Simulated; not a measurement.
# TePtSe monolayer, Janus: phonon inputs changed, part 2 of 2

Aim: a phonon run on TePtSe monolayer, Janus at the usual settings, then tests of other inputs against it.

DFT PBEsol, scalar-relativistic, plane waves, PAW.

So far, highest frequency on the path or at a solved wavevector (cm⁻¹): step 3 (response at finite wavevector) 210.

**4. Test: finite displacements in a 5×5×3 supercell**

The change under test: finite displacements in a 5×5×3 supercell. Against the base run the input also has no typed dielectric and Born tensors and a cap on SCF iterations.

input.yaml reads:

```yaml
crystal:
  lattice:
    - [3.8405922581, 0.0, 0.0]
    - [-1.9202961291, 3.3260504611, 0.0]
    - [0.0, 0.0, 30.0]
  atoms:
    - { symbol: Pt, position: [0.0, 0.0, 0.3336110262] }
    - { symbol: Se, position: [0.3333333333, 0.6666666667, 0.3760500327] }
    - { symbol: Te, position: [0.6666666667, 0.3333333333, 0.2870056078] }
  periodic: [true, true, false]
kpoints:
  mp_grid: { grid: [9, 9, 1] }
hamiltonian:
  xc: pbesol
scf:
  occupations: { method: fixed }
  max_iter: 70
output:
  eigenvalues: true
phonons:
  method: fd
  supercell: [5, 5, 3]
  temperatures: { t_max: 1000, t_step: 50 }
  qpath:
    path:
      - [0.0, 0.0, 0.0]
      - [0.5, 0.0, 0.0]
      - [0.33333333, 0.33333333, 0.0]
      - [0.0, 0.0, 0.0]
    npoints: 10
```

Started as:

```bash
> dft run input.yaml --threads 8 --pin off --max-ram 14336MiB --backend cpu --events-out ev --progress --plain --runs-dir out
```

Numbers of over 12 decimals in the logs are rounded to 6 here.

Output:

```text
Error: 2 input errors — fix all and re-run
  1. invalid value for `phonons.supercell`: axis 0: the count 5 must divide kpoints.mp_grid.grid dimension 9 — the displaced supercells solve the k-mesh folded onto them, whose points must be the deck's own; the next dimension that the batch's repeats divide is 10
  2. invalid value for `phonons.supercell`: axis 1: the count 5 must divide kpoints.mp_grid.grid dimension 9 — the displaced supercells solve the k-mesh folded onto them, whose points must be the deck's own; the next dimension that the batch's repeats divide is 10
```

It took 0.02 s on 8 threads of Arm Neoverse V2, shared host; peak memory 0.032 GiB.

The program refused the input before any cycle.

The program's message: “Error: 2 input errors — fix all and re-run
  1. invalid value for `phonons.supercell`: axis 0: the count 5 must divide kpoints.mp_grid.grid dimension 9 — the displaced supercells solve the k-mesh fold …”

The fault put into the input: a supercell that doesn't divide the k mesh.

**5. Test: symmetry off**

The change under test: symmetry off. The result should not change, only the cost. Against the base run the input also has no typed dielectric and Born tensors and no q mesh.

input.yaml reads:

```yaml
crystal:
  lattice:
    - [3.8405922581, 0.0, 0.0]
    - [-1.9202961291, 3.3260504611, 0.0]
    - [0.0, 0.0, 30.0]
  atoms:
    - { symbol: Pt, position: [0.0, 0.0, 0.3336110262] }
    - { symbol: Se, position: [0.3333333333, 0.6666666667, 0.3760500327] }
    - { symbol: Te, position: [0.6666666667, 0.3333333333, 0.2870056078] }
  symmetry: { detect: false }
  periodic: [true, true, false]
kpoints:
  mp_grid: { grid: [9, 9, 1] }
hamiltonian:
  xc: pbesol
scf:
  occupations: { method: fixed }
output:
  eigenvalues: true
phonons:
  method: dfpt
```

Output:

```text
[...]
Crystal: 3 atoms, lattice volume = 383.220 Å³
Basis set: ecut = 420 eV, 7493 PW (Γ), exchange–correlation on 54×54×432 points (8 copies of the dense FFT grid, shifted against one another)
Bands: 30, of which v1, the nominal top of the filled ones, is band 25 counted from 1 (24 counted from 0)
Symmetry: 1 space group operations
k-points: 41 of 81 (time reversal used)
[...]
SCF iter   1: F=—  HF=-24710.488202 eV  |F-HF|=—  |Δ(HF+E_count)|=         —  Δρ=1.99e-3  dr2=2.51e-2  ethr=1.77e-3  ⟨swp⟩=7.6  Hψ=5978  notcnv=0  defer=122
[...]
SCF iter  11: F=-24710.480870 eV  HF=-24710.480870 eV  |F-HF|=1.20e-10  |Δ(HF+E_count)|=   1.16e-9  Δρ=5.73e-8  dr2=3.57e-11  ethr=1.00e-12  ⟨swp⟩=30.1  Hψ=12267  notcnv=0
SCF 1 converged in 11 iterations: F = -24710.480870 eV  dr2 = 3.57e-11
[...]
SCF converged after 11 iterations
Free energy (F): -24710.480870 eV
[...]
Internal energy: -24710.480870 eV  (E = F + TS)
E sigma→0 (E₀):  -24710.480870 eV
Fermi energy:    -5.243148 eV
[...]
--- Band table (eV; the first three rows and the last of 41) ---
  k-point 0: bands = [... 21 lower, -6.9556, -5.8394, -5.2431, -5.2431, -2.4358, -2.4358, -1.3501 (-1.3503°), -0.3730, ... 1 higher]
  k-point 1: bands = [... 21 lower, -7.2187, -5.7507, -5.4359, -5.3097, -3.3214, -2.6473, -0.9471 (-0.9477°), -0.0472, ... 1 higher]
  k-point 2: bands = [... 21 lower, -7.7125, -6.0685, -5.6657, -5.4486, -4.2164, -2.8795, -0.3552 (-0.3555°), -0.2657, ... 1 higher]
  k-point 40: bands = [... 21 lower, -7.8848, -7.4403, -6.8642, -6.1020, -3.6740, -3.1709, -0.8483, 0.8733, ... 1 higher]
  ° read free of the cell's end (the report's vacuum.weakly_bound_levels)
[...]
k mesh reduced under 1 symmetry operation, with k and −k counted as one. Each operation leaves every solved perturbation unchanged. A smaller set is not used because the run's symmetry group and k mesh have no further operation
  ASR residual: 6.670e-5 → 0.000e0 eV/Å²; symmetrization residual: 5.247e-5 eV/Å²
  ASR residual per site (eV/Å²): 5.71e-5 6.67e-5 5.84e-5
  Γ frequencies (cm⁻¹): 0.00 0.00 0.00 151.62 151.62 173.51 198.57 198.57 209.46
  non-analytic LO–TO correction: not included (Born effective charges unavailable; polar crystals: no LO–TO splitting at Γ)
```

Elapsed: 80 s, on 8 threads; peak memory 2.1 GiB; 9.6 min of CPU time.

Numbers from this step:

* sum-rule residual before enforcement: 6.67e-5 eV/Å²

Without the LO-TO term. Patterns of degenerate modes are one choice out of their space. Modes at Γ, with each element's share of the kinetic energy:

```tsv
mode	frequency (cm⁻¹)	symmetry	Pt %	Se %	Te %
1	0.0	acoustic	49	20	32
2	0.0	acoustic	49	20	32
3	0.0	acoustic	49	20	32
4	151.6	E	2	47	51
5	151.6	E	2	47	51
6	173.5	A1	10	26	63
7	198.6	E	49	33	17
8	198.6	E	49	33	17
9	209.5	A1	41	54	5
```

With symmetry off the modes at Γ move by less than 0.1 cm⁻¹.

**6. Test: Methfessel-Paxton smearing 0.05 eV**

The change under test: Methfessel-Paxton smearing 0.05 eV. Smearing changes how the states near the Fermi level or the gap screen a displacement. Against the base run the input also has a 2×2×1 q mesh, no typed dielectric and Born tensors and a 10×10×1 k mesh.

input.yaml reads:

```yaml
crystal:
  lattice:
    - [3.8405922581, 0.0, 0.0]
    - [-1.9202961291, 3.3260504611, 0.0]
    - [0.0, 0.0, 30.0]
  atoms:
    - { symbol: Pt, position: [0.0, 0.0, 0.3336110262] }
    - { symbol: Se, position: [0.3333333333, 0.6666666667, 0.3760500327] }
    - { symbol: Te, position: [0.6666666667, 0.3333333333, 0.2870056078] }
  periodic: [true, true, false]
kpoints:
  mp_grid: { grid: [10, 10, 1] }
hamiltonian:
  xc: pbesol
scf:
  occupations: { method: methfessel_paxton, width: 0.05 }
output:
  eigenvalues: true
phonons:
  method: dfpt
  qmesh: [2, 2, 1]
  temperatures: { t_max: 1000, t_step: 50 }
  qpath:
    path:
      - [0.0, 0.0, 0.0]
      - [0.5, 0.0, 0.0]
      - [0.33333333, 0.33333333, 0.0]
      - [0.0, 0.0, 0.0]
    npoints: 10
```

Output:

```text
[...]
Crystal: 3 atoms, lattice volume = 383.220 Å³
Basis set: ecut = 420 eV, 7493 PW (Γ), exchange–correlation on 54×54×432 points (8 copies of the dense FFT grid, shifted against one another)
Bands: 30, of which v1, the nominal top of the filled ones, is band 25 counted from 1 (24 counted from 0)
Symmetry: 6 space group operations
k-points: 14 of 100 (time reversal used)
[...]
SCF iter   1: F=—  HF=-24710.488957 eV  |F-HF|=—  |Δ(HF+E_count)|=         —  Δρ=2.05e-3  dr2=2.84e-2  ethr=1.77e-3  ⟨swp⟩=14.7  Hψ=2926  notcnv=0
[...]
SCF iter  12: F=-24710.480915 eV  HF=-24710.480915 eV  |F-HF|=8.00e-11  |Δ(HF+E_count)|=  1.02e-10  S|Δr|=    0.00e0  Δρ=2.09e-8  dr2=6.76e-12  ethr=1.00e-12  ⟨swp⟩=21.5  Hψ=2895  notcnv=0
SCF 1 converged in 12 iterations: F = -24710.480915 eV  dr2 = 6.76e-12
[...]
SCF converged after 12 iterations
Stability not checked: this state was not tested for a lower state beside it, because cold or Methfessel-Paxton smearing, or corrected tetrahedra, fill the levels in a way that the test cannot read (fill_not_monotonic; see scf.lower_state_search)
Free energy (F): -24710.480915 eV
[...]
Internal energy: -24710.480915 eV  (E = F + TS)
E sigma→0 (E₀):  -24710.480915 eV
Fermi energy:    -4.734761 eV
Step filling:    the computed levels leave a gap of 1.0233 eV = 20.5 smearing widths at the electron count; against every level under it full and every level over it empty, smearing changes F+E_penalty+E_count by +3.25e-46 meV and its σ→0 estimate by -1.68e-44 meV
[...]
--- Band table (eV; the first three rows and the last of 14) ---
  k-point 0: bands = [... 21 lower, -6.9575, -5.8404, -5.2450, -5.2450, -2.4378, -2.4378, -1.3516 (-1.3517°), -0.3744, ... 1 higher]
  k-point 1: bands = [... 21 lower, -7.1717, -5.7585, -5.4211, -5.2960, -3.1964, -2.6171, -1.0087 (-1.0092°), -0.0934, ... 1 higher]
  k-point 2: bands = [... 21 lower, -7.6368, -5.9606, -5.5646, -5.4023, -4.1541, -2.8563, -0.4298 (-0.4313°), -0.1499, ... 1 higher]
  k-point 13: bands = [... 21 lower, -8.1985, -7.5925, -6.8158, -6.3914, -4.2218, -3.3832, -0.1553, 1.4670, ... 1 higher]
  ° read free of the cell's end (the report's vacuum.weakly_bound_levels)
[...]
ASR residual: 8.815e-5 → 0.000e0 eV/Å²; symmetrization residual: 4.527e-5 eV/Å²
  ASR residual per site (eV/Å²): 8.81e-5 7.45e-6 1.92e-5
  Γ frequencies (cm⁻¹): 0.00 0.00 0.00 151.64 151.64 173.43 198.69 198.69 209.54
--- Phonons (arbitrary-q DFPT): 2 irreducible q on the 2×2×1 mesh ---
[...]
interpolated dispersion: 31 rows × 9 modes
[...]
zero-point energy: 0.080316 eV/cell   skipped modes (ω ≤ 0): 3   left out of the sums: 8.33e-4 of the cell's modes: C_V's classical limit lies that fraction below 3 k_B per atom; for a crystal, a wire or a layer, F and S can be off by more, and a phonons.interpolated_qmesh denser along its periods is the remedy for the sampling
```

Run time: 89 s. Hardware: 8 threads; peak memory 1.9 GiB.

Numbers from this step:

```yaml
gap_on_the_k_mesh: 1.023 eV
sum_rule_residual_before_enforcement: 8.81e-5 eV/Å²
lowest_frequency_on_the_path: 0 cm⁻¹
mean_frequency: 144 cm⁻¹
lowest_mode_on_the_q_mesh_acoustic_modes_at_gamma_apart: 65.23 cm⁻¹
zero_point_energy_per_atom: 26.77 meV
heat_capacity_at_300_k: 23.83 J/(mol atoms K)
vibrational_entropy_at_300_k: 37.55 J/(mol atoms K)
edges_of_the_widest_gap_between_branches_on_path_and_mesh: 124.7, 144.5 cm⁻¹
```

Frequencies (cm⁻¹) solved at each irreducible wavevector; negative means imaginary. Frequencies by wavevector, by row:

```tsv
q in reciprocal lattice units	star	mode 1	mode 2	mode 3	mode 4	mode 5	mode 6	mode 7	mode 8	mode 9
0 0 0	1	0	0	0	151.6	151.6	173.4	198.7	198.7	209.5
0 -0.5 0	3	65.2	80.7	124.7	144.5	157.8	175.1	187.9	194.5	205.2
```

Without the LO-TO term. Patterns of degenerate modes are one choice out of their space. The modes at Γ (shares of kinetic energy by element, %):

```tsv
mode	frequency (cm⁻¹)	symmetry	Pt %	Se %	Te %
1	0.0	acoustic	49	20	32
2	0.0	acoustic	49	20	32
3	0.0	acoustic	49	20	32
4	151.6	E	2	47	51
5	151.6	E	2	47	51
6	173.4	A1	10	27	63
7	198.7	E	49	33	17
8	198.7	E	49	33	17
9	209.5	A1	42	54	5
```

With Methfessel-Paxton smearing 0.05 eV the modes at Γ move by up to 0.1 cm⁻¹. The gap is many times the width, so the smearing changes the occupations by next to nothing.

**7. Results**

```
highest optical mode at the zone centre (no LO-TO term), base                               : 209 cm⁻¹
lowest optical zone-centre mode, base                                                       : 152 cm⁻¹
highest optical mode at the zone centre (no LO-TO term), symmetry off                       : 209 cm⁻¹
lowest optical zone-centre mode, symmetry off                                               : 152 cm⁻¹
highest optical mode at the zone centre (no LO-TO term), Methfessel-Paxton smearing 0.05 eV : 210 cm⁻¹
lowest optical zone-centre mode, Methfessel-Paxton smearing 0.05 eV                         : 152 cm⁻¹
```

In words: With finite displacements in a 5×5×3 supercell the run was refused at the start: a supercell that doesn't divide the k mesh. With symmetry off the modes at Γ move by less than 0.1 cm⁻¹. With Methfessel-Paxton smearing 0.05 eV the modes at Γ move by up to 0.1 cm⁻¹. The gap is many times the width, so the smearing changes the occupations by next to nothing. In a sheet or slab the interpolated bending branch near Γ is rough, since the rotational sum rule isn't imposed. Dielectric tensors refer to the cell with its vacuum. The program warns that the interpolation holds no quadrupole term, so branches close to Γ can be off in this crystal. Spin-orbit coupling is left out, which can matter for the heavy elements here. The starting cell was built on a prototype and not taken from a measurement. These are harmonic frequencies at zero temperature: anharmonic shifts, linewidths and thermal expansion are left out.

[Logs are printed without paths, hosts, clocks, repeated set-up lines and the standing remarks that a program may print on its own settings, such as how far it seeks lower states.]

[Hosts, paths, dates, database ids (printed as entryN), source tags and the programs' standing remarks are cut or masked in the printed files.]
